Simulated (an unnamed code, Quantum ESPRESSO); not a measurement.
**NbRu (Pm-3m): electron–phonon coupling with Quantum ESPRESSO**

What λ does ph.x give for NbRu (Pm-3m), and how does it hang on the broadening? The first relaxation steps of the session are not shown, so no cell shown is the starting entry, unless a step says so.

Program: the unnamed code and Quantum ESPRESSO 7.5. Level of theory: DFT PBEsol, scalar-relativistic, plane waves, PAW, in the first sound run; inputs show where later runs differ. Results are calculated unless marked as measured.

## 1. The cell after earlier relaxation steps

The structure is cubic, space group Pm-3m (No. 221). Conventional cell: a = 3.142 Å, b = 3.142 Å, c = 3.142 Å, α = 90.00°, β = 90.00°, γ = 90.00°. Nearest to Nb lie 8 Ru at 2.72 Å. Nearest to Ru lie 8 Nb at 2.72 Å. Farther neighbours are not listed.

## 2. Relaxing cell and atoms

Lattice constant and positions set the bands and the force constants, so the cell is relaxed first. Earlier relaxation steps are not shown.

The input, input.yaml:

```yaml
crystal:
  lattice:
    - [3.1422975661, 0.0, 0.0]
    - [0.0, 3.1422975661, 0.0]
    - [0.0, 0.0, 3.1422975661]
  atoms:
    - { symbol: Nb, position: [0.0, 0.0, 0.0] }
    - { symbol: Ru, position: [0.5, 0.5, 0.5] }
kpoints:
  mp_grid: { grid: [10, 10, 10] }
hamiltonian:
  xc: pbesol
scf:
  occupations: { method: gaussian, width: 0.1 }
output:
  forces: true
  stress: true
  eigenvalues: true
relax:
  adjacent_minimum: "off"
  f_tol: 0.005
  max_steps: 80
  cell: { stress_tol: 0.05 }
```

On the command line:

```sh
$ dft run input.yaml --threads 4 --pin off --max-ram 8192MiB --backend cpu --events-out ev --progress --plain --runs-dir out
```

Numbers of over 12 decimals in the logs are rounded to 6 here.

The program printed:

```text
[the first part of the log is left out]
  E_xc         = -364.769115
  E_vxc        = -452.226343  (∫ρ·V_xc dr)
  E_paw        = -6417.360666  (= ΣΔE_a)
  E_vpaw       = -331.742243  (= ΣTr[D̂ρ^β])
  E_aug_tail   = -0.000187  (compensation charges beyond the density's cutoff)
  E_ewald      = -3530.026440
  E_core_change = 0.442005  (= ΣΔE_core)
  E_smearing   = -0.018203  (= −TS)
  E_closure    = -0.000000  (closes the sum)
  Σ components = -10312.253931   (vs F -10312.253931, Δ=0.00e0)
--- Forces (eV/Å), atoms counted from 1 ---
  atom   1  Nb     0.00000000    -0.00000000    -0.00000000
  atom   2  Ru    -0.00000000     0.00000000    -0.00000000
  max |Σ_I F_I| component: 2.93e-29 eV/Å
--- Stress (GPa, compression-positive) ---
       -0.002580       0.000000      -0.000000
        0.000000      -0.002580      -0.000000
       -0.000000      -0.000000      -0.002580
  P = ⅓ Tr σ = -0.0026 GPa (-0.026 kbar)
--- Band table (eV; the first three rows and the last of 56) ---
  k-point 0: bands = ["-51.6788", "-34.0284", "-21.6768", "-21.6768", "-21.6768", "-9.9267", "-9.9267", "-9.9267", "13.6524", "15.4134", "15.4134", "19.0118", "19.0118", "19.0118", "22.2588", "22.2588", "24.9846", "24.9846", "24.9846"]
  k-point 1: bands = ["-51.6780", "-34.0257", "-21.6862", "-21.6751", "-21.6751", "-9.9717", "-9.9263", "-9.9263", "13.8737", "15.5235", "15.5958", "18.9963", "18.9963", "19.0863", "22.0048", "22.3518", "24.3967", "24.3967", "24.8316"]
  k-point 2: bands = ["-51.6758", "-34.0187", "-21.7110", "-21.6707", "-21.6707", "-10.0880", "-9.9251", "-9.9251", "14.4992", "15.8480", "16.0876", "18.9728", "18.9728", "19.2984", "21.3234", "22.5907", "23.2668", "23.2668", "24.4203"]
  k-point 55: bands = ["-51.6539", "-33.9225", "-21.7678", "-21.7678", "-21.7678", "-10.2939", "-10.2939", "-10.2939", "17.8519", "17.8519", "17.8519", "18.3960", "18.3960", "18.3960", "21.2228", "21.2228", "24.9365", "24.9365", "28.6306"]
--- Relaxed structure (3 steps of the walk, 2 accepted, 1 SCFs on fresh bases) ---
  F+E_penalty+E_count = -10312.25393077 eV   max|allowed force component| = 1.479e-29 eV/Å   (the final SCF, on the basis selected at the relaxed cell)
  cell:  # Å, volume = 30.9552 Å³
    - [3.139868, 0, 0.0]
    - [0, 3.139868, 0]
    - [0, 0, 3.139868]
  atoms:
    - { symbol: Nb, position: [0, 0, 0] }
    - { symbol: Ru, position: [0.5, 0.5, 0.5] }
```

It took 2.1 s on 4 threads of Arm Neoverse V2, shared host; peak memory 0.34 GiB.

Little changed from the start: no atom moved by 0.005 Å and no cell edge by 0.1 %.

This step gave:

| Item | Value |
| --- | --- |
| pressure | -0.002580 GPa |
| volume per atom | 15.48 Å³ |
| metallic on mesh | yes |
| gap on the k-mesh | 0 eV |

The largest force is now zero by symmetry and the largest stress component 0.0026 GPa.

## 3. Second program, ground state

ph.x needs a tightly converged ground state on the same k mesh; the cell is that of the step before.

This step: DFT PBEsol, scalar-relativistic, plane waves, GBRV ultrasoft pseudopotentials (Quantum ESPRESSO 7.5).

The input, pw.in:

```
&control
   calculation = 'scf'
   prefix = 'x'
   outdir = './tmp'
   pseudo_dir = './pseudo'
   tprnfor = .true.
   tstress = .true.
/
&system
   ibrav = 1
   celldm(1) = 5.93349003
   nat = 2
   ntyp = 2
   ecutwfc = 45.0
   ecutrho = 360.0
   occupations = 'smearing'
   smearing = 'mp'
   degauss = 0.01469973
   nbnd = 24
/
&electrons
   conv_thr = 1.0d-11
   mixing_beta = 0.5
/
ATOMIC_SPECIES
 Nb     92.9064  Nb.upf
 Ru    101.0700  Ru.upf
ATOMIC_POSITIONS crystal
 Nb     0.000000000   0.000000000   0.000000000
 Ru     0.500000000   0.500000000   0.500000000
K_POINTS automatic
 6 6 6 0 0 0
```

On the command line:

```sh
$ OMP_NUM_THREADS=1 mpirun -n 4 pw.x -nk 4 -in pw.in > pw.x.log
```

The program printed:

```text
Program PWSCF v.7.5

     This program is part of the open-source Quantum ESPRESSO suite
     for quantum simulation of materials; please cite
         "P. Giannozzi et al., J. Phys.:Condens. Matter 21 395502 (2009);
         "P. Giannozzi et al., J. Phys.:Condens. Matter 29 465901 (2017);
         "P. Giannozzi et al., J. Chem. Phys. 152 154105 (2020);
     in publications or presentations arising from this work. More details at

     G-vector sticks info
     --------------------
     sticks:   dense  smooth     PW     G-vecs:    dense   smooth      PW
     Sum        1005     505    161                24111     8409    1551

     Using Slab Decomposition

     bravais-lattice index     =            1
     lattice parameter (alat)  =       5.9335  a.u.
     unit-cell volume          =     208.8963 (a.u.)^3
     number of atoms/cell      =            2
     number of atomic types    =            2
     number of electrons       =        29.00
     number of Kohn-Sham states=           24
     kinetic-energy cutoff     =      45.0000  Ry
     charge density cutoff     =     360.0000  Ry
     scf convergence threshold =      1.0E-11
     mixing beta               =       0.5000
     number of iterations used =            8  plain     mixing
     Exchange-correlation= SLA  PW   PSX  PSC
                           (   1   4  10   8   0   0   0)

     celldm(1)=   5.933490  celldm(2)=   0.000000  celldm(3)=   0.000000
     celldm(4)=   0.000000  celldm(5)=   0.000000  celldm(6)=   0.000000

     crystal axes: (cart. coord. in units of alat)
               a(1) = (   1.000000   0.000000   0.000000 )
               a(2) = (   0.000000   1.000000   0.000000 )
               a(3) = (   0.000000   0.000000   1.000000 )

     reciprocal axes: (cart. coord. in units 2 pi/alat)
               b(1) = (  1.000000  0.000000  0.000000 )
               b(2) = (  0.000000  1.000000  0.000000 )
               b(3) = (  0.000000  0.000000  1.000000 )

     PseudoPot. # 1 for Nb read from file:
     ./pseudo/Nb.upf
     Pseudo is Ultrasoft + core correction, Zval = 13.0
     Using radial grid of  887 points,  6 beta functions with:
                l(1) =   0
                l(2) =   0
                l(3) =   1
                l(4) =   1
                l(5) =   2
                l(6) =   2
     Q(r) pseudized with  6 coefficients,  rinner =    1.000   1.000   1.000
                                                       1.000   1.000

     PseudoPot. # 2 for Ru read from file:
     ./pseudo/Ru.upf
     Pseudo is Ultrasoft + core correction, Zval = 16.0
     Using radial grid of  967 points,  6 beta functions with:
                l(1) =   0
                l(2) =   0
                l(3) =   1
                l(4) =   1
                l(5) =   2
                l(6) =   2
     Q(r) pseudized with  8 coefficients,  rinner =    1.300   1.300   1.300
                                                       1.300   1.300

     atomic species   valence    mass     pseudopotential
     Nb               13.00    92.90640     Nb( 1.00)
     Ru               16.00   101.07000     Ru( 1.00)

     48 Sym. Ops., with inversion, found

   Cartesian axes

     site n.     atom                  positions (alat units)
         1        Nb     tau(   1) = (   0.0000000   0.0000000   0.0000000  )
         2        Ru     tau(   2) = (   0.5000000   0.5000000   0.5000000  )

     number of k points=    20  Methfessel-Paxton smearing, width (Ry)=  0.0147
                       cart. coord. in units 2pi/alat
        k(    1) = (   0.0000000   0.0000000   0.0000000), wk =   0.0092593
        k(    2) = (   0.0000000   0.0000000   0.1666667), wk =   0.0555556
        k(    3) = (   0.0000000   0.0000000   0.3333333), wk =   0.0555556
        k(    4) = (   0.0000000   0.0000000  -0.5000000), wk =   0.0277778
        k(    5) = (   0.0000000   0.1666667   0.1666667), wk =   0.1111111
        k(    6) = (   0.0000000   0.1666667   0.3333333), wk =   0.2222222
        k(    7) = (   0.0000000   0.1666667  -0.5000000), wk =   0.1111111
        k(    8) = (   0.0000000   0.3333333   0.3333333), wk =   0.1111111
        k(    9) = (   0.0000000   0.3333333  -0.5000000), wk =   0.1111111
        k(   10) = (   0.0000000  -0.5000000  -0.5000000), wk =   0.0277778
        k(   11) = (   0.1666667   0.1666667   0.1666667), wk =   0.0740741
        k(   12) = (   0.1666667   0.1666667   0.3333333), wk =   0.2222222
        k(   13) = (   0.1666667   0.1666667  -0.5000000), wk =   0.1111111
        k(   14) = (   0.1666667   0.3333333   0.3333333), wk =   0.2222222
        k(   15) = (   0.1666667   0.3333333  -0.5000000), wk =   0.2222222
        k(   16) = (   0.1666667  -0.5000000  -0.5000000), wk =   0.0555556
        k(   17) = (   0.3333333   0.3333333   0.3333333), wk =   0.0740741
        k(   18) = (   0.3333333   0.3333333  -0.5000000), wk =   0.1111111
        k(   19) = (   0.3333333  -0.5000000  -0.5000000), wk =   0.0555556
        k(   20) = (  -0.5000000  -0.5000000  -0.5000000), wk =   0.0092593

     Dense  grid:    24111 G-vectors     FFT dimensions: (  36,  36,  36)

     Smooth grid:     8409 G-vectors     FFT dimensions: (  25,  25,  25)

     Check: negative core charge=   -0.000001

     Initial potential from superposition of free atoms

     starting charge      27.9975, renormalised to      29.0000

     negative rho (up, down):  7.259E-02 0.000E+00
     Starting wfcs are   26 randomized atomic wfcs

     Self-consistent Calculation

     iteration #  1     ecut=    45.00 Ry     beta= 0.50
     Davidson diagonalization with overlap
     ethr =  1.00E-02,  avg # of iterations =  5.0

     negative rho (up, down):  7.195E-02 0.000E+00

     total energy              =    -312.04891004 Ry
     estimated scf accuracy    <       0.82101315 Ry

     iteration #  2     ecut=    45.00 Ry     beta= 0.50
     Davidson diagonalization with overlap
     ethr =  2.83E-03,  avg # of iterations =  2.0

     negative rho (up, down):  7.186E-02 0.000E+00

     total energy              =    -312.09918532 Ry
     estimated scf accuracy    <       0.20068154 Ry

     iteration #  3     ecut=    45.00 Ry     beta= 0.50
     Davidson diagonalization with overlap
     ethr =  6.92E-04,  avg # of iterations =  2.2

     negative rho (up, down):  7.248E-02 0.000E+00

     total energy              =    -312.08246172 Ry
     estimated scf accuracy    <       1.25730982 Ry

     iteration #  4     ecut=    45.00 Ry     beta= 0.50
     Davidson diagonalization with overlap
     ethr =  6.92E-04,  avg # of iterations =  2.0

     negative rho (up, down):  7.299E-02 0.000E+00

     total energy              =    -312.19415589 Ry
     estimated scf accuracy    <       0.00125571 Ry

     iteration #  5     ecut=    45.00 Ry     beta= 0.50
     Davidson diagonalization with overlap
     ethr =  4.33E-06,  avg # of iterations =  4.2

     negative rho (up, down):  7.290E-02 0.000E+00

     total energy              =    -312.19438487 Ry
     estimated scf accuracy    <       0.00010029 Ry

     iteration #  6     ecut=    45.00 Ry     beta= 0.50
     Davidson diagonalization with overlap
     ethr =  3.46E-07,  avg # of iterations =  2.0

     negative rho (up, down):  7.278E-02 0.000E+00

     total energy              =    -312.19441027 Ry
     estimated scf accuracy    <       0.00000116 Ry

     iteration #  7     ecut=    45.00 Ry     beta= 0.50
     Davidson diagonalization with overlap
     ethr =  3.99E-09,  avg # of iterations =  3.5

     negative rho (up, down):  7.274E-02 0.000E+00

     total energy              =    -312.19441069 Ry
     estimated scf accuracy    <       0.00000056 Ry

     iteration #  8     ecut=    45.00 Ry     beta= 0.50
     Davidson diagonalization with overlap
     ethr =  1.94E-09,  avg # of iterations =  1.8

     negative rho (up, down):  7.274E-02 0.000E+00

     total energy              =    -312.19441078 Ry
     estimated scf accuracy    <       0.00000021 Ry

     iteration #  9     ecut=    45.00 Ry     beta= 0.50
     Davidson diagonalization with overlap
     ethr =  7.31E-10,  avg # of iterations =  1.0

     negative rho (up, down):  7.273E-02 0.000E+00

     total energy              =    -312.19441080 Ry
     estimated scf accuracy    <          6.4E-09 Ry

     iteration # 10     ecut=    45.00 Ry     beta= 0.50
     Davidson diagonalization with overlap
     ethr =  2.20E-11,  avg # of iterations =  1.7

     negative rho (up, down):  7.273E-02 0.000E+00

     total energy              =    -312.19441080 Ry
     estimated scf accuracy    <          4.5E-10 Ry

     iteration # 11     ecut=    45.00 Ry     beta= 0.50
     Davidson diagonalization with overlap
     ethr =  1.54E-12,  avg # of iterations =  2.5

     negative rho (up, down):  7.273E-02 0.000E+00

     End of self-consistent calculation

          k = 0.0000 0.0000 0.0000 (  1045 PWs)   bands (ev):

   -51.5073 -33.8618 -21.4989 -21.4989 -21.4989  -9.7537  -9.7537  -9.7537
    13.8634  15.6230  15.6230  19.2177  19.2177  19.2177  22.4617  22.4617
    25.1842  25.1842  25.1842  30.1480  30.1480  30.1480  36.3476  36.3476

          k = 0.0000 0.0000 0.1667 (  1065 PWs)   bands (ev):

   -51.5051 -33.8548 -21.5236 -21.4945 -21.4945  -9.8705  -9.7526  -9.7526
    14.4617  15.9259  16.1062  19.1842  19.1842  19.4196  21.7914  22.7034
    23.8558  23.8558  24.7790  28.6377  32.1277  32.1277  36.6065  37.3383

          k = 0.0000 0.0000 0.3333 (  1081 PWs)   bands (ev):

   -51.5008 -33.8408 -21.5725 -21.4856 -21.4856 -10.0976  -9.7504  -9.7504
    15.9555  16.7804  17.1129  19.2130  19.2130  19.9217  20.2779  22.0966
    22.0966  23.0146  23.8952  26.4466  35.7740  35.7740  37.0587  37.5103

          k = 0.0000 0.0000-0.5000 (  1044 PWs)   bands (ev):

   -51.4986 -33.8338 -21.5967 -21.4812 -21.4812 -10.2082  -9.7491  -9.7491
    17.1958  17.4160  17.6431  19.1163  19.3177  19.3177  20.2626  21.3234
    21.3234  22.6849  23.3746  25.9520  35.9121  37.1342  37.2677  38.8804

          k = 0.0000 0.1667 0.1667 (  1065 PWs)   bands (ev):

   -51.5030 -33.8470 -21.5283 -21.5147 -21.4904  -9.8813  -9.8434  -9.7489
    14.9661  16.2356  16.5279  18.7275  19.0719  19.8652  21.9235  22.5229
    22.7678  22.7773  25.2375  29.5387  31.1279  33.1570  36.7531  37.2615

          k = 0.0000 0.1667 0.3333 (  1063 PWs)   bands (ev):

   -51.4987 -33.8314 -21.5758 -21.5166 -21.4823 -10.0777  -9.8449  -9.7414
[...]
k = 0.0000 0.1667-0.5000 (  1080 PWs)   bands (ev):

[...]
k = 0.0000 0.3333 0.3333 (  1057 PWs)   bands (ev):

[...]
k = 0.0000 0.3333-0.5000 (  1078 PWs)   bands (ev):

[...]
k = 0.0000-0.5000-0.5000 (  1056 PWs)   bands (ev):

[...]
k = 0.1667 0.1667 0.1667 (  1081 PWs)   bands (ev):

[...]
k = 0.1667 0.1667 0.3333 (  1060 PWs)   bands (ev):

[...]
k = 0.1667 0.1667-0.5000 (  1064 PWs)   bands (ev):

[...]
k = 0.1667 0.3333 0.3333 (  1060 PWs)   bands (ev):

[...]
k = 0.1667 0.3333-0.5000 (  1058 PWs)   bands (ev):

[...]
k = 0.1667-0.5000-0.5000 (  1048 PWs)   bands (ev):

[...]
k = 0.3333 0.3333 0.3333 (  1057 PWs)   bands (ev):

[...]
k = 0.3333 0.3333-0.5000 (  1052 PWs)   bands (ev):

[...]
17.1553  17.2028  17.9772  18.1027  18.8839  19.5311  21.6453  21.8568
    23.7519  24.7124  28.8817  29.0142  30.8490  32.9776  33.6541  33.8605

          k = 0.3333-0.5000-0.5000 (  1056 PWs)   bands (ev):

   -51.4846 -33.7656 -21.5964 -21.5964 -21.5597 -10.1139 -10.1139 -10.0176
    17.4869  17.5865  17.6533  17.6533  19.6064  19.6064  21.4007  21.6819
    24.3109  25.0967  29.8401  29.8858  29.8858  31.5439  34.3567  34.3567

          k =-0.5000-0.5000-0.5000 (  1064 PWs)   bands (ev):

   -51.4826 -33.7565 -21.5896 -21.5896 -21.5896 -10.1193 -10.1193 -10.1193
    18.0577  18.0577  18.0577  18.6024  18.6024  18.6024  21.4217  21.4217
    25.1356  25.1356  28.8436  31.6981  31.6981  31.6981  32.4841  33.5872

     the Fermi energy is    21.5717 ev

!    total energy              =    -312.19441080 Ry
     estimated scf accuracy    <          2.0E-12 Ry
     smearing contrib. (-TS)   =      -0.00023033 Ry
     internal energy E=F+TS    =    -312.19418047 Ry

     The total energy is F=E-TS. E is the sum of the following terms:
     one-electron contribution =     -54.33957445 Ry
     hartree contribution      =      45.71058307 Ry
     xc contribution           =     -44.11303117 Ry
     ewald contribution        =    -259.45215793 Ry

     convergence has been achieved in  11 iterations

     negative rho (up, down):  7.273E-02 0.000E+00

     Forces acting on atoms (cartesian axes, Ry/au):

     atom    1 type  1   force =     0.00000000    0.00000000    0.00000000
     atom    2 type  2   force =     0.00000000    0.00000000    0.00000000

     Total force =     0.000000     Total SCF correction =     0.000000

     Computing stress (Cartesian axis) and pressure

     negative rho (up, down):  7.273E-02 0.000E+00
          total   stress  (Ry/bohr**3)                   (kbar)     P=       -0.29
  -0.00000199   0.00000000   0.00000000           -0.29        0.00        0.00
   0.00000000  -0.00000199   0.00000000            0.00       -0.29        0.00
   0.00000000   0.00000000  -0.00000199            0.00        0.00       -0.29

     Writing all to output data dir ./tmp/x.save/ :
     XML data file, charge density, pseudopotentials, collected wavefunctions

   JOB DONE.
```

Hardware: 4 MPI ranks.

This step gave:

* pressure: -0.02900 GPa

With these potentials, mesh and smearing the cell is at -0.029 GPa.

[end of part 1 of 4]

[Logs are printed without paths, hosts, clocks, repeated set-up lines and the standing remarks that a program may print on its own settings, such as how far it seeks lower states.]

[Hosts, paths, dates, database ids (printed as entryN), source tags and the programs' standing remarks are cut or masked in the printed files.]
